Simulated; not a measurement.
# Y2C(OH)2 MXene monolayer in a perpendicular field

Aim: how the Y2C(OH)2 MXene monolayer screens a field along its normal, and what the field does to its bands. A positive field points along +c.

Program: an electronic-structure code. Level of theory: plane-wave DFT, PBE-D4, built-in PAW, in the first sound run; inputs show where later runs differ. Results are calculated unless marked as measured.

### 1. Starting point

The cell holds 7 atoms: 2 H, 2 O, 2 Y and 1 C. Cell: a = 3.478 Å, b = 3.478 Å, c = 45.423 Å, α = 90.0°, β = 90.0°, γ = 120.0°. Vacuum lies along c.

### 2. Relaxation

The starting cell is a guess, so the in-plane lattice and the atoms are relaxed first, with the slab cut off from its images along the normal.

File input.yaml:

```yaml
crystal:
  lattice:
    - [3.47776, 0.0, 0.0]
    - [-1.73888, 3.0118285083, 0.0]
    - [0.0, 0.0, 45.4226329514]
  atoms:
    - { symbol: H, position: [0.3333333333, 0.6666666667, 0.4204952192] }
    - { symbol: O, position: [0.3333333333, 0.6666666667, 0.4420703666] }
    - { symbol: "Y", position: [0.6666666667, 0.3333333333, 0.4697896984] }
    - { symbol: C, position: [0.0, 0.0, 0.5] }
    - { symbol: "Y", position: [0.3333333333, 0.6666666667, 0.5302103016] }
    - { symbol: O, position: [0.6666666667, 0.3333333333, 0.5579296334] }
    - { symbol: H, position: [0.6666666667, 0.3333333333, 0.5795047808] }
  periodic: [true, true, false]
kpoints:
  mp_grid: { grid: [12, 12, 1] }
hamiltonian:
  xc: pbe
  dispersion: d4
scf:
  occupations: { method: fermi_dirac, width: 0.05 }
  convergence: { dr2_threshold: 1.0e-09 }
relax:
  f_tol: 0.004
  max_steps: 90
  cell: {}
output:
  write_potential: true
  write_density: true
  volumetric_format: npy
```

Command:

```sh
$ dft run input.yaml --threads 4 --pin off --max-ram 6144MiB --backend cpu --events-out ev --progress --plain --runs-dir out
```

Numbers of over 12 decimals in the logs are rounded to 6 here.

Output:

```text
Warning: relax.cell: scf.convergence.dr2_threshold = 1e-9 eV is looser than the 2.35992905882e-10 eV advised for a relaxation that steers and ends on the stress (1e-10 eV for each atom of the cell: 7, times the square of relax.cell.stress_2d_tol = 0.05 N/m over 17.2 Å (the atoms' height at the walk's start and 5 Å past either face), 2.903e-2 GPa, over a crystal's default 0.05). What an SCF threshold leaves in a stress goes as its square root, and in the free energy as the threshold itself, and one threshold admits the most on a small cell: [figures from the program's tests cut] Set scf.convergence.dr2_threshold to 2.35992905882e-10 eV or tighter. [rest of the remark cut]
Engine: dft, aarch64-unknown-linux-gnu
Pseudopotentials: kind: paw
Pseudopotential: H, paw, valence charge 1, recommended cutoff 420 eV (normal), H.paw
Pseudopotential: O, paw, valence charge 6, recommended cutoff 420 eV (normal), O.paw
Pseudopotential: Y, paw, valence charge 11, recommended cutoff 420 eV (normal), Y.paw
Pseudopotential: C, paw, valence charge 4, recommended cutoff 420 eV (normal), C.paw
Functional definition: PBE
  parameter kappa = 0.804
  parameter beta = 0.066725
  exchange = pbe_x(kappa = kappa, mu = beta*pi^2/3)
  correlation = pbe_c(beta = beta)
Crystal: 7 atoms, lattice volume = 475.776 Å³
Basis set: ecut = 420 eV, 9253 PW (Γ), exchange–correlation on 48×48×640 points (8 copies of the dense FFT grid, shifted against one another)
Bands: 27, of which v1, the nominal top of the filled ones, is band 20 counted from 1 (19 counted from 0)
Symmetry: 12 space group operations
Space group: P-3m1 (ITA 164), of the structure as read, at distance tolerance 7.8e-5 Å
k-points: 19 of 144
Non-local potential: H, projectors of the file, l = 0: 2, l = 1: 1
Non-local potential: O, projectors of the file, l = 0: 2, l = 1: 2, l = 2: 1
Non-local potential: Y, projectors of the file, l = 0: 3, l = 1: 2, l = 2: 2, l = 3: 1
Non-local potential: C, projectors of the file, l = 0: 2, l = 1: 2, l = 2: 1
PAW form: soft (Blöchl's): semilocal exchange-correlation on the pseudo side does not see the compensation charge
PAW one-centre angular grid: H, 110 points (default); XC on 64 Gauss nodes
PAW one-centre angular grid: O, 110 points (default); XC on 64 Gauss nodes
PAW one-centre angular grid: Y, 590 points (default); XC on 64 Gauss nodes
PAW one-centre angular grid: C, 110 points (default); XC on 64 Gauss nodes
Initial density: superposition of atomic densities (neutral atoms: chi_scale 0, normalization atom), corrected by the library's trained network
Initial wavefunctions: pseudopotential atomic-orbital guess
Functional: x = pbe(κ = 0.804, μ = 0.219515), c = pbe(β = 0.066725)
SCF iter   1: F=—  HF=-9120.857130 eV  |F-HF|=—  |Δ(HF+E_count)|=         —  Δρ=1.74e-3  dr2=3.62e-2  ethr=1.77e-3  ⟨swp⟩=13.2  Hψ=3645  notcnv=0  defer=3
preconditioner: auto → Resta (q_TF=auto, 1.806 Å⁻¹)  ε∞=1.5  [insulator: Δε(μ)=0.455 eV  Ē_g=15.146 eV  σ=0.050 eV  W_gap=0.97  n_scr=26 (ndim 8)  ℏωp=10.2 eV  f_vac=0.791  D(μ)=0.02/eV (n_scr^D=0)  ε∞_Penn≈1.5  vacuum switching on, ρ_ref=1.7e-2 e/Å³]
SCF iter   2: F=—  HF=-9120.852478 eV  |F-HF|=—  |Δ(HF+E_count)|=   4.65e-3  Δρ=1.30e-3  dr2=1.49e-2  ethr=9.06e-5  ⟨swp⟩=4.5  Hψ=1240  notcnv=0  defer=30
preconditioner: auto → LDOS  [metal: Δε(μ)=0.115 eV  Ē_g=14.958 eV  σ=0.050 eV  W_gap=0.42  n_scr=26 (ndim 8)  ℏωp=10.2 eV  f_vac=0.796  D(μ)=0.30/eV (n_scr^D=4)  β→1.0]
SCF iter   3: F=—  HF=-9120.852042 eV  |F-HF|=—  |Δ(HF+E_count)|=   4.37e-4  Δρ=7.62e-4  dr2=8.83e-3  ethr=3.72e-5  ⟨swp⟩=2.8  Hψ=974  notcnv=0  defer=30
SCF iter   4: F=—  HF=-9120.851087 eV  |F-HF|=—  |Δ(HF+E_count)|=   9.55e-4  Δρ=2.02e-4  dr2=4.05e-4  ethr=2.21e-5  ⟨swp⟩=3.8  Hψ=838  notcnv=0  defer=30
SCF iter   5: F=—  HF=-9120.851068 eV  |F-HF|=—  |Δ(HF+E_count)|=   1.89e-5  Δρ=4.92e-5  dr2=2.21e-5  ethr=1.01e-6  ⟨swp⟩=3.4  Hψ=1037  notcnv=0  defer=30
SCF iter   6: F=—  HF=-9120.851113 eV  |F-HF|=—  |Δ(HF+E_count)|=   4.55e-5  Δρ=1.45e-5  dr2=4.57e-6  ethr=5.53e-8  ⟨swp⟩=3.1  Hψ=977  notcnv=0  defer=30
SCF iter   7: F=—  HF=-9120.851113 eV  |F-HF|=—  |Δ(HF+E_count)|=   5.88e-7  Δρ=1.16e-5  dr2=8.31e-7  ethr=1.14e-8  ⟨swp⟩=2.7  Hψ=802  notcnv=0  defer=30
SCF iter   8: F=—  HF=-9120.851187 eV  |F-HF|=—  |Δ(HF+E_count)|=   7.42e-5  Δρ=2.47e-6  dr2=9.04e-8  ethr=2.08e-9  ⟨swp⟩=2.5  Hψ=812  notcnv=0  defer=30
SCF iter   9: F=—  HF=-9120.851187 eV  |F-HF|=—  |Δ(HF+E_count)|=   3.12e-8  Δρ=6.15e-7  dr2=7.44e-9  ethr=2.26e-10  ⟨swp⟩=2.8  Hψ=806  notcnv=0  defer=30
SCF iter  10: F=-9120.851187 eV  HF=-9120.851187 eV  |F-HF|=1.66e-10  |Δ(HF+E_count)|=   8.71e-9  Δρ=1.02e-7  dr2=2.26e-10  ethr=2.50e-12  ⟨swp⟩=9.0  Hψ=3838  notcnv=0
SCF 1 converged in 10 iterations: F = -9120.851187 eV  dr2 = 2.26e-10
  greatest PAW one-centre occupation: 0.993 electrons in one spin orbital (limit 2), on the Y atom at site 4 (counted from 0), in its partial waves of l = 0
relax step   1: F+E_penalty+E_count = -9120.85118684 eV  Δ(F+E_penalty+E_count) = +0.000e0 eV  max|allowed force component| = 1.042e0 eV/Å  Δτ_max = 0.0000 Å  P = +6.458 N/m  Ω = 475.776 Å³  fix = [c, alpha, beta]  reactions: c +0.000 N/m  (10 SCF iters, accepted)
Crystal: 7 atoms, lattice volume = 502.489 Å³
Basis set: ecut = 420 eV, 9673 PW (Γ), exchange–correlation on 48×48×640 points (8 copies of the dense FFT grid, shifted against one another)
Initial density: handed on by an earlier stage of this run
Initial wavefunctions: those handed on with the density
SCF iter   1: F=—  HF=-9121.133689 eV  |F-HF|=—  |Δ(HF+E_count)|=         —  Δρ=1.16e-2  dr2=2.84e0  ethr=3.10e-3  ⟨swp⟩=8.7  Hψ=2411  notcnv=0  defer=1
preconditioner: auto → LDOS  [metal: Δε(μ)=0.011 eV  Ē_g=7.114 eV  σ=0.050 eV  W_gap=0.06  n_scr=24 (ndim 8)  ℏωp=7.4 eV  f_vac=0.796  D(μ)=3.73/eV (n_scr^D=16)  β→1.0]
SCF iter   2: F=—  HF=-9120.963409 eV  |F-HF|=—  |Δ(HF+E_count)|=   1.70e-1  Δρ=5.17e-3  dr2=1.36e-1  ethr=3.10e-3  ⟨swp⟩=2.8  Hψ=1009  notcnv=0  defer=21
SCF iter   3: F=—  HF=-9120.976725 eV  |F-HF|=—  |Δ(HF+E_count)|=   1.33e-2  Δρ=5.83e-3  dr2=1.70e-1  ethr=3.41e-4  ⟨swp⟩=4.2  Hψ=1234  notcnv=0  defer=21
SCF iter   4: F=—  HF=-9120.935831 eV  |F-HF|=—  |Δ(HF+E_count)|=   4.09e-2  Δρ=1.32e-3  dr2=1.26e-2  ethr=3.41e-4  ⟨swp⟩=2.7  Hψ=979  notcnv=0  defer=25
SCF iter   5: F=—  HF=-9120.932507 eV  |F-HF|=—  |Δ(HF+E_count)|=   3.32e-3  Δρ=5.44e-4  dr2=2.85e-3  ethr=3.15e-5  ⟨swp⟩=3.1  Hψ=945  notcnv=0  defer=25
SCF iter   6: F=—  HF=-9120.932155 eV  |F-HF|=—  |Δ(HF+E_count)|=   3.52e-4  Δρ=1.06e-4  dr2=1.01e-3  ethr=7.13e-6  ⟨swp⟩=2.2  Hψ=698  notcnv=0  defer=25
[...]
relax step   6: F+E_penalty+E_count = -9120.96435992 eV  Δ(F+E_penalty+E_count) = +4.778e-5 eV  max|allowed force component| = 4.979e-3 eV/Å  Δτ_max = 0.0019 Å  P = -0.001 N/m  Ω = 498.760 Å³  energy of the carried Pulay correction = -1.100e-2 eV  fix = [c, alpha, beta]  reactions: c -0.000 N/m  (7 SCF iters, accepted)
[...]
relax step   7: F+E_penalty+E_count = -9120.96437425 eV  Δ(F+E_penalty+E_count) = -1.432e-5 eV  max|allowed force component| = 2.190e-4 eV/Å  Δτ_max = 0.0003 Å  P = +0.000 N/m  Ω = 498.733 Å³  energy of the carried Pulay correction = -1.099e-2 eV  fix = [c, alpha, beta]  reactions: c +0.000 N/m  (6 SCF iters, accepted)
[...]
relax step   8: F+E_penalty+E_count = -9120.97920454 eV  Δ(F+E_penalty+E_count) = -1.483e-2 eV  max|allowed force component| = 2.444e-3 eV/Å  Δτ_max = 0.0000 Å  P = +0.251 N/m  Ω = 498.733 Å³  fix = [c, alpha, beta]  reactions: c +0.000 N/m  stress off target by 2.51e-1 N/m on what of the cell is left free  SCF on the basis re-selected at this cell (its energy is not comparable with the rows above)  (8 SCF iters)
[...]
relax step   9: F+E_penalty+E_count = -9120.97885345 eV  Δ(F+E_penalty+E_count) = +3.511e-4 eV  max|allowed force component| = 1.933e-3 eV/Å  Δτ_max = 0.0022 Å  P = +0.025 N/m  Ω = 499.938 Å³  energy of the carried Pulay correction = -5.779e-4 eV  fix = [c, alpha, beta]  reactions: c +0.000 N/m  (7 SCF iters, accepted)
iter 1 solved again at ethr=9.28e-8 eV; its pass at ethr=3.10e-3 eV (dr2=3.71e-5 eV) is discarded
SCF iter   1: F=—  HF=-9120.978836 eV  |F-HF|=—  |Δ(HF+E_count)|=         —  Δρ=1.77e-5  dr2=1.07e-7  ethr=9.28e-8  ⟨swp⟩=6.2  Hψ=5722  notcnv=0
preconditioner: auto → Resta (q_TF=auto, 1.791 Å⁻¹)  ε∞=1.4  [insulator: Δε(μ)=0.458 eV  Ē_g=14.895 eV  σ=0.050 eV  W_gap=0.97  n_scr=24 (ndim 8)  ℏωp=10.0 eV  f_vac=0.800  D(μ)=0.02/eV (n_scr^D=0)  ε∞_Penn≈1.4  vacuum switching on, ρ_ref=1.6e-2 e/Å³]
SCF iter   2: F=—  HF=-9120.979192 eV  |F-HF|=—  |Δ(HF+E_count)|=   3.55e-4  Δρ=8.87e-6  dr2=7.18e-8  ethr=2.69e-10  ⟨swp⟩=4.0  Hψ=1315  notcnv=0
SCF iter   3: F=—  HF=-9120.979271 eV  |F-HF|=—  |Δ(HF+E_count)|=   7.91e-5  Δρ=5.70e-6  dr2=1.10e-8  ethr=1.80e-10  ⟨swp⟩=2.7  Hψ=785  notcnv=0
SCF iter   4: F=—  HF=-9120.979340 eV  |F-HF|=—  |Δ(HF+E_count)|=   6.86e-5  Δρ=2.39e-6  dr2=5.74e-9  ethr=2.75e-11  ⟨swp⟩=4.0  Hψ=977  notcnv=0
iter 5 met the thresholds in force, and the SCF goes on: an eigenvalue changes by 29.55 meV, over its tolerance of 1.08 meV (output.eigenvalues, Limitations)
SCF iter   5: F=-9120.979368 eV  HF=-9120.979359 eV  |F-HF|=8.89e-6  |Δ(HF+E_count)|=   1.94e-5  Δρ=1.03e-6  dr2=6.36e-10  ethr=2.50e-12  ⟨swp⟩=19.8  Hψ=4575  notcnv=0
iter 6 met the thresholds in force, and the SCF goes on: an eigenvalue changes by 13.95 meV, over its tolerance of 1.03 meV (output.eigenvalues, Limitations)
SCF iter   6: F=-9120.979368 eV  HF=-9120.979366 eV  |F-HF|=1.94e-6  |Δ(HF+E_count)|=   6.96e-6  Δρ=3.72e-7  dr2=1.11e-10  ethr=1.59e-12  ⟨swp⟩=14.9  Hψ=3802  notcnv=0
Mixer restart at iter 6: flushing history
SCF iter   7: F=-9120.979368 eV  HF=-9120.979368 eV  |F-HF|=3.97e-10  |Δ(HF+E_count)|=   1.94e-6  Δρ=3.66e-7  dr2=6.11e-10  ethr=1.00e-12  ⟨swp⟩=13.7  Hψ=3868  notcnv=0
SCF 10 converged in 7 iterations: F = -9120.979368 eV  dr2 = 6.11e-10
relax step  10: F+E_penalty+E_count = -9120.97936784 eV  Δ(F+E_penalty+E_count) = -5.144e-4 eV  max|allowed force component| = 2.006e-3 eV/Å  Δτ_max = 0.0000 Å  P = +0.029 N/m  Ω = 499.938 Å³  fix = [c, alpha, beta]  reactions: c +0.000 N/m  stress off target by 2.86e-2 N/m on what of the cell is left free  SCF on the basis re-selected at this cell (its energy is not comparable with the rows above)  (7 SCF iters)
basis re-selected at this cell: Δ(F+E_penalty+E_count) = -5.144e-4 eV, ΔP = +0.004 N/m vs the last step (what re-selecting the basis moved, of the pressure what is left beyond the Pulay correction that the steps carried, after the strain that the cell walked since its last selection, with what the two solves' SCF thresholds leave and, on support functions, any second-order correction that the steps lacked; it is no m [...]
WARN: The output density's exchange-correlation potential varies sharply where the density is thin. Do not read a vacuum level from v_tot or v_xc, or from such a field of the output density. On a cell that repeats whose density bears no net charge and no dipole along the vacuum's axis use v_es (v_loc + v_h of the components); under efield.dipole_correction with no amplitude use v_es + v_field, which holds any externa [...]
SCF converged after 7 iterations
an eigenvalue changed by more than its tolerance at an iteration that met the thresholds in force, so the SCF went on 2 times, its first undamped step at iteration 6: the last check found none over its tolerance
Free energy (F): -9120.979368 eV
Harris-Foulkes:  -9120.979368 eV  (|F-HF|=3.97e-10)
Internal energy: -9120.979070 eV  (E = F + TS)
E sigma→0 (E₀):  -9120.979219 eV
Entropy (-TS):   -0.000298 eV (-0.043 meV/atom)
Fermi energy:    -1.367823 eV
--- Per-component energies (eV) ---
  E_band       = -657.978306
  E_kinetic    = 1080.246338
  E_local      = -121013.077315  (includes V_loc(G=0)·N_el)
  E_nonlocal   = 225.375152
  E_hartree    = 59953.986928
  E_xc         = -563.020384
  E_vxc        = -672.692794  (∫ρ·V_xc dr)
  E_paw        = -6067.161020  (= ΣΔE_a)
  E_vpaw       = -185.809320  (= ΣTr[D̂ρ^β])
  E_aug_tail   = 0.002443  (compensation charges beyond the density's cutoff)
  E_ewald      = 57263.544936
  E_disp       = -0.876148  (pairwise vdW)
  E_smearing   = -0.000298  (= −TS)
  E_closure    = -0.000000  (closes the sum)
  Σ components = -9120.979368   (vs F -9120.979368, Δ=0.00e0)
--- Forces (eV/Å), atoms counted from 1 ---
  atom   1  H     -0.00000000     0.00000000     0.00200608
  atom   2  O      0.00000000     0.00000000    -0.00161102
  atom   3  Y      0.00000000     0.00000000    -0.00165704
  atom   4  C      0.00000000     0.00000000     0.00000000
  atom   5  Y     -0.00000000    -0.00000000     0.00165704
  atom   6  O      0.00000000    -0.00000000     0.00161102
  atom   7  H     -0.00000000    -0.00000000    -0.00200608
  max |Σ_I F_I| component: 4.70e-19 eV/Å
--- 2D stress c σ (N/m, compression-positive) ---
        0.028633       0.000000      -0.000000
        0.000000       0.028633      -0.000000
       -0.000000      -0.000000       0.000000
  P = ½ c Tr σ = 0.0286 N/m
--- Band table (eV; the first three rows and the last of 19) ---
  k-point 0: bands = [... 16 lower, -5.7976, -3.3598, -1.6419, -1.6419, -1.1810, -1.0471, 0.0622, 0.0735, ... 3 higher]
  k-point 1: bands = [... 16 lower, -5.7987, -3.2338, -1.9165, -1.6733, -1.0140, -0.9676, 0.1755, 0.1802, ... 3 higher]
  k-point 2: bands = [... 16 lower, -5.8040, -2.9535, -2.3857, -1.7375, -0.7299, -0.6711, 0.4987, 0.5077, ... 3 higher]
  k-point 18: bands = [... 16 lower, -6.1069, -2.8886, -2.8886, -2.2439, 1.6451, 1.9707, 1.9707, 2.8368, ... 3 higher]
  the weakly bound empty levels are not read free of the cell's end (no_gap_told)
--- Relaxed structure (8 steps of the walk, 7 accepted, 2 SCFs on fresh bases) ---
  F+E_penalty+E_count = -9120.97936784 eV   max|allowed force component| = 2.006e-3 eV/Å   (the final SCF, on the basis selected at the relaxed cell)
  cell:  # Å, volume = 499.9381 Å³
    - [3.564976, 0, 0]
    - [-1.782488, 3.087360, 0]
    - [0, 0, 45.4226329514]
  atoms:
    - { symbol: H, position: [0.333333, 0.666667, 0.419948] }
    - { symbol: O, position: [0.333333, 0.666667, 0.441268] }
    - { symbol: Y, position: [0.666667, 0.333333, 0.469814] }
    - { symbol: C, position: [0, 0, 0.5] }
    - { symbol: Y, position: [0.333333, 0.666667, 0.530186] }
    - { symbol: O, position: [0.666667, 0.333333, 0.558732] }
    - { symbol: H, position: [0.666667, 0.333333, 0.580052] }
```

The job ended after 45 s (4 threads of Arm Neoverse V1, shared host; peak memory 0.95 GiB).

Relaxation path:

```
step  energy less that of the first step (eV)  largest force component (eV/Å)  volume (Å³)
   1                                   0.0000                          1.0424       475.78
   2                                  -0.0814                          0.4384       502.49
   3                                  -0.0527                          0.7403       511.39
   4                                  -0.1098                          0.3914       499.08
   5                                  -0.1132                          0.0326       498.61
   6                                  -0.1132                          0.0050       498.76
   7                                  -0.1132                          0.0002       498.73
  8*                                  -0.1280                          0.0024       498.73
   9                                  -0.1277                          0.0019       499.94
 10*                                  -0.1282                          0.0020       499.94
```

Relaxation steps marked * repeat the geometry before them on a plane-wave basis chosen anew for their cell, so energy and pressure can jump there. Relaxation step 3 was tried and not accepted.

Forces are held to the 12 operations that the run works with; a distortion that breaks them can't arise in this run.

```
cell as run  before  after  change
      a (Å)   3.478  3.565  +2.5 %
      b (Å)   3.478  3.565  +2.5 %
```

The atoms that moved most (Å, along periodic axes as changes of fractional coordinates times the final cell, across vacuum about the mean position):

```
atom     dx     dy      dz  length
  O6  0.000  0.000   0.036   0.036
  O2  0.000  0.000  -0.036   0.036
  H7  0.000  0.000   0.025   0.025
  H1  0.000  0.000  -0.025   0.025
```

The relaxed structure:

```cif
data_structure
_symmetry_space_group_name_H-M 'P 1'
_symmetry_Int_Tables_number 1
_cell_length_a 3.5650
_cell_length_b 3.5650
_cell_length_c 45.4226
_cell_angle_alpha 90.000
_cell_angle_beta 90.000
_cell_angle_gamma 120.000
_cell_volume 499.94
loop_
_atom_site_label
_atom_site_type_symbol
_atom_site_fract_x
_atom_site_fract_y
_atom_site_fract_z
_atom_site_occupancy
H1 H 0.33333 0.66667 0.41995 1
O2 O 0.33333 0.66667 0.44127 1
Y3 Y 0.66667 0.33333 0.46981 1
C4 C 0.00000 0.00000 0.50000 1
Y5 Y 0.33333 0.66667 0.53019 1
O6 O 0.66667 0.33333 0.55873 1
H7 H 0.66667 0.33333 0.58005 1
```

Numbers from this step:

| Item | Value |
| --- | --- |
| energy at zero smearing | -9120.9792 eV |

The lattice constant a goes from 3.478 to 3.565 Å.

(Part 1 of 3 ends here.)

[Logs are printed without paths, hosts, clocks, repeated set-up lines and the standing remarks that a program may print on its own settings, such as how far it seeks lower states.]

[Hosts, paths, dates, database ids (printed as entryN), source tags and the programs' standing remarks are cut or masked in the printed files.]

[Maps of the electrostatic potential energy from the program leave out the sawtooth potential of an applied field or a dipole correction, so their vacuum need not be flat; planar profiles and work functions include it.]
